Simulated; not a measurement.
**What KThCuS3 (Cmcm) distorts into**

Aim: this structure of KThCuS3 (Cmcm) is to be tested for unstable modes, and one is followed downhill.

Calculated with an electronic-structure code; DFT PBEsol, scalar-relativistic, plane waves, PAW.

## Step 1: Set-up

It takes space group Cmcm (No. 63, orthorhombic). Conventional cell: a = 4.044 Å, b = 14.043 Å, c = 10.489 Å, α = 90.00°, β = 90.00°, γ = 90.00°. Nearest to K lie 8 S at 3.24 to 3.79 Å and 3 Cu at 3.77 to 3.84 Å. Nearest to Th lie 6 S at 2.76 to 2.78 Å. Nearest to Cu lie 4 S at 2.30 to 2.41 Å. Nearest to S lie 2 Cu at 2.41 Å and 2 Th at 2.78 Å and 2 K at 3.24 Å. Nearest to S lie 1 Cu at 2.30 Å and 2 Th at 2.76 Å and 3 K at 3.32 to 3.79 Å. Farther neighbours and most contacts between anions are not listed.

## Step 2: The dispersion

The volume is held at that of the database entry; atoms and shape were relaxed in runs that are not shown. The mesh has a single point along some directions, so zone-edge points there are not solved. Linear response on a 4×4×1 q mesh gives force constants as far as a supercell of that size would, and the tensors from the zone-centre run are typed in so that the long-range dipole term is interpolated apart.

input.yaml

```yaml
crystal:
  lattice:
    - [2.0222106056, -7.0215651586, 0.0]
    - [2.0222106056, 7.0215651586, 0.0]
    - [0.0, 0.0, 10.4885679596]
  atoms:
    - { symbol: K, position: [0.2546670855, 0.7453329145, 0.75] }
    - { symbol: K, position: [0.7453329145, 0.2546670855, 0.25] }
    - { symbol: Th, position: [0.0, 0.0, 0.5] }
    - { symbol: Th, position: [0.0, 0.0, 0.0] }
    - { symbol: Cu, position: [0.4722425519, 0.5277574481, 0.25] }
    - { symbol: Cu, position: [0.5277574481, 0.4722425519, 0.75] }
    - { symbol: S, position: [0.0651406671, 0.9348593329, 0.25] }
    - { symbol: S, position: [0.9348593329, 0.0651406671, 0.75] }
    - { symbol: S, position: [0.3769495091, 0.6230504909, 0.4280964156] }
    - { symbol: S, position: [0.6230504909, 0.3769495091, 0.9280964156] }
    - { symbol: S, position: [0.6230504909, 0.3769495091, 0.5719035844] }
    - { symbol: S, position: [0.3769495091, 0.6230504909, 0.0719035844] }
kpoints:
  mp_grid: { grid: [8, 8, 4] }
hamiltonian:
  xc: pbesol
scf:
  occupations: { method: fixed }
output:
  eigenvalues: true
phonons:
  method: dfpt
  qmesh: [4, 4, 1]
  temperatures: { t_max: 400, t_step: 50 }
  qpath:
    path:
      - [[0.0, 0.0, 0.0], [0.270736, 0.270736, 0.0], [0.0, 0.5, 0.0], [0.0, 0.5, 0.5], [0.270736, 0.270736, 0.5], [0.0, 0.0, 0.5], [0.0, 0.0, 0.0], [-0.5, 0.5, 0.0], [-0.270736, 0.729264, 0.0], [-0.270736, 0.729264, 0.5], [-0.5, 0.5, 0.5], [-0.5, 0.5, 0.0]]
      - [[0.0, 0.0, 0.5], [-0.5, 0.5, 0.5]]
    npoints: 10
  non_analytic_term:
    high_frequency_dielectric_tensor: [[6.4436, 0.0, 0.0], [0.0, 4.0303, 0.0], [0.0, 0.0, 6.5136]]
    born_effective_charges:
      - { species: K, tensor: [[1.1313, 0.0, 0.0], [0.0, 1.7796, 0.0], [0.0, 0.0, 1.1541]] }
      - { species: K, tensor: [[1.1313, 0.0, 0.0], [0.0, 1.7796, 0.0], [0.0, 0.0, 1.1541]] }
      - { species: Th, tensor: [[5.9984, 0.0, 0.0], [0.0, 1.9106, -0.3816], [0.0, -0.3748, 6.124]] }
      - { species: Th, tensor: [[5.9984, 0.0, 0.0], [0.0, 1.9106, 0.3816], [0.0, 0.3748, 6.124]] }
      - { species: Cu, tensor: [[0.4241, 0.0, 0.0], [0.0, 0.229, 0.0], [0.0, 0.0, -0.1086]] }
      - { species: Cu, tensor: [[0.4241, 0.0, 0.0], [0.0, 0.229, 0.0], [0.0, 0.0, -0.1086]] }
      - { species: S, tensor: [[-1.5121, 0.0, 0.0], [0.0, -0.9582, 0.0], [0.0, 0.0, -3.8185]] }
      - { species: S, tensor: [[-1.5121, 0.0, 0.0], [0.0, -0.9582, 0.0], [0.0, 0.0, -3.8185]] }
      - { species: S, tensor: [[-3.0208, 0.0, 0.0], [0.0, -1.4805, 0.1801], [0.0, 0.4598, -1.6755]] }
      - { species: S, tensor: [[-3.0208, 0.0, 0.0], [0.0, -1.4805, -0.1801], [0.0, -0.4598, -1.6755]] }
      - { species: S, tensor: [[-3.0208, 0.0, 0.0], [0.0, -1.4805, 0.1801], [0.0, 0.4598, -1.6755]] }
      - { species: S, tensor: [[-3.0208, 0.0, 0.0], [0.0, -1.4805, -0.1801], [0.0, -0.4598, -1.6755]] }
    source: "zone-centre run at this cell"
```

Launch:

```sh
$ dft run input.yaml --threads 16 --pin off --max-ram 61440MiB --backend cuda --events-out ev --progress --plain --runs-dir out
```

Numbers of over 12 decimals in the logs are rounded to 6 here.

The log of the run:

```text
Warning: phonons: the dynamical matrix that this run interpolates holds no multipole term above the dipole-dipole one, and a site of this crystal is no centre of inversion, so its interpolated transverse optical and acoustic branches and sound speeds can stay off near Gamma, and the density of states and the thermodynamics with them. What a run solves at a wave vector of phonons.qpoints, Gamma apart, where the deck admits one, is free of this, and under fd what a larger phonons.supercell samples
Engine: dft, aarch64-unknown-linux-gnu
Pseudopotentials: kind: paw
Pseudopotential: K, paw, valence charge 9, recommended cutoff 420 eV (normal), K.paw
Pseudopotential: Th, paw, valence charge 12, recommended cutoff 420 eV (normal), Th.paw
Pseudopotential: Cu, paw, valence charge 19, recommended cutoff 420 eV (normal), Cu.paw
Pseudopotential: S, paw, valence charge 6, recommended cutoff 420 eV (normal), S.paw
Functional definition: PBEsol
  exchange = pbesol_x
  correlation = pbesol_c
[...]
Crystal: 12 atoms, lattice volume = 297.856 Å³
Basis set: ecut = 420 eV, 5831 PW (Γ), exchange–correlation on 100×100×144 points (8 copies of the dense FFT grid, shifted against one another)
Bands: 70, of which v1, the nominal top of the filled ones, is band 58 counted from 1 (57 counted from 0)
Symmetry: 8 space group operations
k-points: 63 of 256
Non-local potential: K, projectors of the file, l = 0: 3, l = 1: 2, l = 2: 2
Non-local potential: Th, projectors of the file, l = 0: 3, l = 1: 2, l = 2: 2, l = 3: 3
Non-local potential: Cu, projectors of the file, l = 0: 3, l = 1: 2, l = 2: 3, l = 3: 1
Non-local potential: S, projectors of the file, l = 0: 2, l = 1: 2, l = 2: 2
PAW form: soft (Blöchl's): semilocal exchange-correlation on the pseudo side does not see the compensation charge
PAW frozen core: K, regenerated for the run's functional, and the local potential with it (the file was generated under x = pbe(κ = 0.804, μ = 0.219515), c = pbe(β = 0.066725))
PAW frozen core: Th, regenerated for the run's functional, and the local potential with it (the file was generated under x = pbe(κ = 0.804, μ = 0.219515), c = pbe(β = 0.066725))
PAW frozen core: Cu, regenerated for the run's functional, and the local potential with it (the file was generated under x = pbe(κ = 0.804, μ = 0.219515), c = pbe(β = 0.066725))
PAW frozen core: S, regenerated for the run's functional, and the local potential with it (the file was generated under x = pbe(κ = 0.804, μ = 0.219515), c = pbe(β = 0.066725))
PAW one-centre angular grid: K, 110 points (default); XC on 64 Gauss nodes
PAW one-centre angular grid: Th, 590 points (default); XC on 64 Gauss nodes
PAW one-centre angular grid: Cu, 590 points (default); XC on 64 Gauss nodes
[...]
Initial density: superposition of atomic densities (neutral atoms: chi_scale 0, normalization atom), corrected by the library's trained network
Initial wavefunctions: pseudopotential atomic-orbital guess
[...]
Functional: x = pbesol(κ = 0.804, μ = 0.123457), c = pbesol(β = 0.046)
SCF iter   1: F=—  HF=-47649.079795 eV  |F-HF|=—  |Δ(HF+E_count)|=         —  Δρ=8.04e-3  dr2=1.82e-1  ethr=1.77e-3  ⟨swp⟩=5.4  Hψ=14715  notcnv=0  defer=548
preconditioner: auto → Resta (q_TF=auto, 2.331 Å⁻¹)  ε∞=5.6  [insulator: Δε(μ)=1.822 eV  Ē_g=9.660 eV  n_scr=62 (ndim 8)  ℏωp=20.6 eV  f_vac=0.070  ε∞_Penn≈5.6]
SCF iter   2: F=—  HF=-47649.076749 eV  |F-HF|=—  |Δ(HF+E_count)|=   3.05e-3  Δρ=8.39e-3  dr2=1.52e-1  ethr=1.57e-4  ⟨swp⟩=3.0  Hψ=10815  notcnv=0  defer=629
SCF iter   3: F=—  HF=-47649.049805 eV  |F-HF|=—  |Δ(HF+E_count)|=   2.69e-2  Δρ=3.14e-3  dr2=1.99e-2  ethr=1.31e-4  ⟨swp⟩=2.2  Hψ=6042  notcnv=0  defer=616
SCF iter   4: F=—  HF=-47649.046445 eV  |F-HF|=—  |Δ(HF+E_count)|=   3.36e-3  Δρ=7.40e-4  dr2=1.56e-3  ethr=1.71e-5  ⟨swp⟩=2.1  Hψ=6589  notcnv=0  defer=629
SCF iter   5: F=—  HF=-47649.046643 eV  |F-HF|=—  |Δ(HF+E_count)|=   1.98e-4  Δρ=1.68e-4  dr2=1.11e-4  ethr=1.34e-6  ⟨swp⟩=2.1  Hψ=5882  notcnv=0  defer=627
[...]
SCF 1 converged in 14 iterations: F = -47649.046730 eV  dr2 = 6.79e-13
[...]
SCF converged after 14 iterations
[...]
--- Phonons (Γ-DFPT): 15 representative perturbations + reference (Σ response iterations 109) ---
  ASR residual: 5.492e-5 → 0.000e0 eV/Å²; symmetrization residual: 9.271e-10 eV/Å²
  ASR residual per site (eV/Å²): 3.31e-6 3.31e-6 1.71e-5 1.71e-5 1.21e-5 1.21e-5 5.49e-5 5.49e-5 3.62e-5 3.62e-5 3.62e-5 3.62e-5
  Γ frequencies (cm⁻¹): 0.00 0.00 0.00 45.44 56.72 70.23 73.23 73.57 74.03 83.89 87.26 88.90 89.02 109.91 113.21 113.77 114.53 123.16 185.46 188.01 207.53 216.18 216.37 219.97 226.99 228.31 232.41 234.01 245.69 253.23 257.54 270.08 272.95 278.99 281.83 329.03
--- Phonons (arbitrary-q DFPT): 7 irreducible q on the 4×4×1 mesh ---
  q = [0.0000, 0.0000, 0.0000] (star 1, of the zone-centre solve; hermiticity 1.39e-10, symmetrization 5.42e-14): -0.00 -0.00 -0.00 45.44 56.72 70.23 73.23 73.57 74.03 83.89 87.26 88.90 89.02 109.91 113.21 113.77 114.53 123.16 185.46 188.01 207.53 216.18 216.37 219.97 226.99 228.31 232.41 234.01 245.69 253.23 257.54 270.08 272.95 278.99 281.83 329.03
  q = [0.0000, 0.2500, 0.0000] (star 4, 15 solved perturbations in 3072 linear systems a pass and spin channel, the states on 192 of 256 k-point pairs; hermiticity 1.27e-10, symmetrization 5.92e-14): 36.95 45.77 49.53 61.39 70.09 74.76 79.05 80.94 88.73 95.32 97.70 100.72 104.72 107.09 108.67 110.83 112.16 125.76 199.85 207.98 217.01 217.01 218.08 219.05 225.37 237.70 243.46 244.98 245.02 258.10 264.13 269.77 275.33 275.35 292.93 327.67
  q = [0.0000, -0.5000, 0.0000] (star 2, 15 solved perturbations in 1620 linear systems a pass and spin channel, the states on 102 of 256 k-point pairs; hermiticity 1.16e-10, symmetrization 2.67e-13): 55.02 55.51 59.83 59.96 73.63 85.17 85.22 88.56 94.47 99.64 100.23 102.88 106.59 106.85 120.27 120.60 124.69 134.72 205.69 207.86 209.39 214.42 216.30 219.64 224.91 237.09 239.30 245.23 255.47 263.02 264.29 266.33 267.33 268.00 292.44 326.58
  q = [0.2500, 0.2500, 0.0000] (star 2, 15 solved perturbations in 1704 linear systems a pass and spin channel, the states on 108 of 256 k-point pairs; hermiticity 8.68e-11, symmetrization 8.60e-13): 55.10 55.56 59.46 60.23 73.65 85.14 85.28 88.72 94.25 100.23 100.73 101.81 106.59 108.73 112.79 124.69 130.23 130.67 205.70 207.91 209.42 214.36 216.34 219.58 224.93 236.49 240.12 245.01 255.48 262.95 264.42 266.71 267.13 267.68 292.49 326.59
  q = [0.2500, -0.5000, 0.0000] (star 4, 15 solved perturbations in 3072 linear systems a pass and spin channel, the states on 192 of 256 k-point pairs; hermiticity 1.68e-10, symmetrization 2.71e-13): 37.11 41.04 46.87 60.55 71.86 78.34 79.46 81.44 86.63 92.34 97.30 98.36 106.34 107.33 111.05 111.69 113.46 128.97 199.50 207.78 215.75 216.40 217.62 218.04 225.30 236.27 244.00 244.85 245.58 259.84 263.13 265.54 275.58 277.50 287.18 327.06
  q = [0.2500, -0.2500, 0.0000] (star 2, 15 solved perturbations in 1728 linear systems a pass and spin channel, the states on 108 of 256 k-point pairs; hermiticity 2.46e-10, symmetrization 1.39e-12): -2.33 19.14 27.67 37.21 56.84 66.99 70.50 75.77 82.88 83.42 85.61 87.07 88.36 104.12 112.43 113.63 130.19 134.33 185.14 187.58 207.65 216.63 217.13 220.52 227.03 228.21 231.88 234.21 247.33 253.24 259.32 269.37 282.27 283.04 292.10 328.35
  q = [-0.5000, -0.5000, 0.0000] (star 1, 15 solved perturbations in 990 linear systems a pass and spin channel, the states on 63 of 256 k-point pairs; hermiticity 2.98e-10, symmetrization 1.77e-12): -10.42 27.78 30.95 40.52 56.96 64.91 73.07 78.49 79.39 80.98 84.76 87.81 88.20 101.30 110.57 113.70 130.10 135.30 184.84 187.15 207.77 217.06 218.11 221.05 227.07 228.08 228.10 234.41 249.19 251.63 262.59 265.30 284.55 284.73 289.85 327.65
  sum rule: each row above includes the acoustic sum rule's correction from the zone centre's row sums; it moved no ω² by more than (0.68 cm⁻¹)²
  mesh force constants: q→R imaginary residual 1.95e-18; ASR residual 5.492e-5 → 0.000e0 eV/Å²; symmetrization residual 1.776e-15 eV/Å²
  interpolated dispersion: 123 rows × 36 modes
  density of states and harmonic sums: on the 16×16×6 q-mesh, interpolated from the force constants of a 4×4×1 supercell (with the dipole–dipole term of supplied tensors)
  largest difference from the sums on the solved wave vectors: F 2.45e-2 eV, S 9.32e-5 and C_V 3.13e-5 eV/K
  zero-point energy: 0.370090 eV/cell   skipped modes (ω ≤ 0): 8, of them read as no rigid motion or as one in doubt: 5 (5.859e-3 modes/cell left out, lowest -10.42 cm⁻¹)   left out of the sums: 2.17e-4 of the cell's modes: C_V's classical limit lies that fraction below 3 k_B per atom; for a crystal, a wire or a layer, F and S can be off by more, and a phonons.interpolated_qmesh denser along its periods is the remedy for the sampling
```

Elapsed: 60 s, on 1 × NVIDIA GB200 with 16 threads of Arm Neoverse V2, shared host; peak memory 9.9 GiB; 4.5 min of CPU time.

The column dr2 measures how far the density is from self-consistency, as an energy; F and HF (Harris–Foulkes) agree once it is small.

Numbers from this step:

```
gap on the k-mesh                                             : 1.924 eV
volume per atom                                               : 24.82 Å³
sum-rule residual before enforcement                          : 5.49e-5 eV/Å²
point group                                                   : mmm
highest optical mode at the zone centre (no LO-TO term)       : 329.0 cm⁻¹
lowest optical zone-centre mode                               : 45.44 cm⁻¹
lowest mode on the q mesh (acoustic modes at Γ apart)         : -10.42 cm⁻¹
highest frequency at a solved wavevector (no LO-TO term at Γ) : 329.0 cm⁻¹
```

Frequencies (cm⁻¹) solved at each irreducible wavevector; negative means imaginary. Frequencies by wavevector, by row:

```csv
q in reciprocal lattice units,star,mode 1,mode 2,mode 3,mode 4,mode 34,mode 35,mode 36
0 0 0,1,0,0,0,45.4,279,281.8,329
0 0.25 0,4,37,45.8,49.5,61.4,275.4,292.9,327.7
0 -0.5 0,2,55,55.5,59.8,60,268,292.4,326.6
0.25 0.25 0,2,55.1,55.6,59.5,60.2,267.7,292.5,326.6
0.25 -0.5 0,4,37.1,41,46.9,60.5,277.5,287.2,327.1
0.25 -0.25 0,2,-2.3,19.1,27.7,37.2,283,292.1,328.4
-0.5 -0.5 0,1,-10.4,27.8,30.9,40.5,284.7,289.9,327.6
```

Symmetry leaves 7 wavevectors to solve. The lowest mode among them, the acoustic zeros apart, lies at q = (-0.5, -0.5, 0) and is imaginary, 10.4i cm⁻¹, so the energy falls along it.

## Step 3: The mode frozen in, largest atomic shift 0 Å

The mode followed lies at q = (-0.5, -0.5, 0) with frequency 10.4i cm⁻¹, the softest among the wavevectors solved. At small amplitude the distorted cell has space group no. 62 by a symmetry search on the positions. The undistorted cell that holds it gives the zero of energy on the same k mesh.

System of this step: KThCuS3. Symmetry: Cmcm, No. 63, orthorhombic system. Conventional cell: a = 4.044 Å, b = 14.043 Å, c = 10.489 Å, α = 90.00°, β = 90.00°, γ = 90.00°. K has 8 S at 3.24 to 3.79 Å and 3 Cu at 3.77 to 3.84 Å nearest. Nearest to Th lie 6 S at 2.76 to 2.78 Å. Nearest to Cu lie 4 S at 2.30 to 2.41 Å. Nearest to S lie 2 Cu at 2.41 Å and 2 Th at 2.78 Å and 2 K at 3.24 Å. Nearest to S lie 1 Cu at 2.30 Å and 2 Th at 2.76 Å and 3 K at 3.32 to 3.79 Å. Farther neighbours and most contacts between anions are not listed.

input.yaml

```yaml
crystal:
  lattice:
    - [4.0444212113, 0.0, 0.0]
    - [0.0, 0.0, 10.4885679596]
    - [0.0, -14.0431303171, 0.0]
  atoms:
    - { symbol: K, position: [0.5, 0.75, 0.7546670855] }
    - { symbol: K, position: [0.0, 0.75, 0.2546670855] }
    - { symbol: K, position: [0.5, 0.25, 0.2453329145] }
    - { symbol: K, position: [0.0, 0.25, 0.7453329145] }
    - { symbol: Th, position: [0.5, 0.5, 0.5] }
    - { symbol: Th, position: [0.0, 0.5, 0.0] }
    - { symbol: Th, position: [0.5, 0.0, 0.5] }
    - { symbol: Th, position: [0.0, 0.0, 0.0] }
    - { symbol: Cu, position: [0.5, 0.25, 0.9722425519] }
    - { symbol: Cu, position: [0.0, 0.25, 0.4722425519] }
    - { symbol: Cu, position: [0.5, 0.75, 0.0277574481] }
    - { symbol: Cu, position: [0.0, 0.75, 0.5277574481] }
    - { symbol: S, position: [0.5, 0.25, 0.5651406671] }
    - { symbol: S, position: [0.0, 0.25, 0.0651406671] }
    - { symbol: S, position: [0.5, 0.75, 0.4348593329] }
    - { symbol: S, position: [0.0, 0.75, 0.9348593329] }
    - { symbol: S, position: [0.5, 0.4280964156, 0.8769495091] }
    - { symbol: S, position: [0.0, 0.4280964156, 0.3769495091] }
    - { symbol: S, position: [0.5, 0.9280964156, 0.1230504909] }
    - { symbol: S, position: [0.0, 0.9280964156, 0.6230504909] }
    - { symbol: S, position: [0.5, 0.5719035844, 0.1230504909] }
    - { symbol: S, position: [0.0, 0.5719035844, 0.6230504909] }
    - { symbol: S, position: [0.5, 0.0719035844, 0.8769495091] }
    - { symbol: S, position: [0.0, 0.0719035844, 0.3769495091] }
kpoints:
  mp_grid: { grid: [6, 4, 2] }
hamiltonian:
  xc: pbesol
scf:
  occupations: { method: gaussian, width: 0.02 }
output:
  forces: true
  stress: true
  eigenvalues: true
```

The log of the run:

```text
[...]
concurrent solve slots: 12 of 16 are kept, ahead of what memory takes: no pass of the eigensolver takes more rounds on 12
device memory: the entry about to start is reckoned to put 18.3 GiB on a device that reports 182.5 GiB free
GPU FFT provider: cuFFT
GPU libraries: cuBLAS 13.8.1, cuFFT 12.4.0, cuSOLVER 12.3.2
GPU matrix products: emulated (plane waves: as basis.precision tells), large ones in fixed point in workspaces of 1.00 GiB
Crystal: 24 atoms, lattice volume = 595.712 Å³
Basis set: ecut = 420 eV, 11633 PW (Γ), exchange–correlation on 60×144×192 points (8 copies of the dense FFT grid, shifted against one another)
Bands: 140, of which v1, the nominal top of the filled ones, is band 116 counted from 1 (115 counted from 0)
Symmetry: 16 space group operations
[...]
k-points: 24 of 48
[...]
k-point 2: bands = [... 112 lower, 6.8351, 6.8890, 6.9043, 6.9313, 8.9448, 9.2126, 9.2308, 9.4096, ... 14 higher]
  k-point 23: bands = [... 112 lower, 6.6224, 6.6224, 6.6224, 6.6224, 9.5990, 9.5990, 9.5990, 9.5990, ... 14 higher]
```

Wall time 2.4 s (1 × NVIDIA GB200 with 16 threads); peak memory 1.4 GiB.

Numbers from this step:

* pressure: -0.6274 GPa
* gap on the k-mesh: 1.923 eV
* energy from the undistorted cell: 0 meV/atom

At this level the gap is 1.92 eV on the k-mesh of the self-consistent run, which can miss the band edges.

## Step 4: The mode frozen in, largest atomic shift 0.22 Å

The atoms are moved along the unstable eigenvector, the largest shift by 0.22 Å, with the cell fixed.

input.yaml

```yaml
crystal:
  lattice:
    - [4.0444212113, 0.0, 0.0]
    - [0.0, 0.0, 10.4885679596]
    - [0.0, -14.0431303171, 0.0]
  atoms:
    - { symbol: K, position: [0.5, 0.7709752181, 0.7546670855] }
    - { symbol: K, position: [0.0, 0.7290247819, 0.2546670855] }
    - { symbol: K, position: [0.5, 0.2709752181, 0.2453329145] }
    - { symbol: K, position: [0.0, 0.2290247819, 0.7453329145] }
    - { symbol: Th, position: [0.5, 0.5129764643, 0.5050663155] }
    - { symbol: Th, position: [0.0, 0.4870235357, -0.0050663155] }
    - { symbol: Th, position: [0.5, 0.0129764643, 0.4949336845] }
    - { symbol: Th, position: [0.0, -0.0129764643, 0.0050663155] }
    - { symbol: Cu, position: [0.5, 0.2362644932, 0.9722425519] }
    - { symbol: Cu, position: [0.0, 0.2637355068, 0.4722425519] }
    - { symbol: Cu, position: [0.5, 0.7362644932, 0.0277574481] }
    - { symbol: Cu, position: [0.0, 0.7637355068, 0.5277574481] }
    - { symbol: S, position: [0.5, 0.2607636083, 0.5651406671] }
    - { symbol: S, position: [0.0, 0.2392363917, 0.0651406671] }
    - { symbol: S, position: [0.5, 0.7607636083, 0.4348593329] }
    - { symbol: S, position: [0.0, 0.7392363917, 0.9348593329] }
    - { symbol: S, position: [0.5, 0.411301846, 0.8738423682] }
    - { symbol: S, position: [0.0, 0.4448909852, 0.3800566499] }
    - { symbol: S, position: [0.5, 0.911301846, 0.1261576318] }
    - { symbol: S, position: [0.0, 0.9448909852, 0.6199433501] }
    - { symbol: S, position: [0.5, 0.5551090148, 0.1199433501] }
    - { symbol: S, position: [0.0, 0.588698154, 0.6261576318] }
    - { symbol: S, position: [0.5, 0.0551090148, 0.8800566499] }
    - { symbol: S, position: [0.0, 0.088698154, 0.3738423682] }
kpoints:
  mp_grid: { grid: [6, 4, 2] }
hamiltonian:
  xc: pbesol
scf:
  occupations: { method: gaussian, width: 0.02 }
output:
  forces: true
  stress: true
  eigenvalues: true
```

The log of the run:

```text
[...]
GPU FFT provider: cuFFT
GPU libraries: cuBLAS 13.8.1, cuFFT 12.4.0, cuSOLVER 12.3.2
[...]
Crystal: 24 atoms, lattice volume = 595.712 Å³
Basis set: ecut = 420 eV, 11633 PW (Γ), exchange–correlation on 60×144×192 points (8 copies of the dense FFT grid, shifted against one another)
Bands: 140, of which v1, the nominal top of the filled ones, is band 116 counted from 1 (115 counted from 0)
Symmetry: 8 space group operations
[...]
k-points: 24 of 48
[...]
k-point 2: bands = [... 112 lower, 6.8368, 6.8844, 6.9089, 6.9338, 8.9418, 9.1986, 9.2271, 9.3835, ... 14 higher]
  k-point 23: bands = [... 112 lower, 6.6163, 6.6163, 6.6163, 6.6163, 9.5980, 9.5980, 9.5980, 9.5980, ... 14 higher]
```

Run time: 2.1 s. Hardware: 1 × NVIDIA GB200 with 16 threads; peak memory 1.4 GiB.

This step gave:

```
pressure                         : -0.6429 GPa
gap on the k-mesh                : 1.918 eV
energy from the undistorted cell : -0.111 meV/atom
```

The energy, extrapolated to zero smearing, is -0.11 meV/atom against the undistorted cell.

The run ends at a pressure of -0.64 GPa, with forces up to 0.021 eV/Å.

[end of part 1 of 2]

[Logs are printed without paths, hosts, clocks, repeated set-up lines and the standing remarks that a program may print on its own settings, such as how far it seeks lower states.]

[Hosts, paths, dates, database ids (printed as entryN), source tags and the programs' standing remarks are cut or masked in the printed files.]
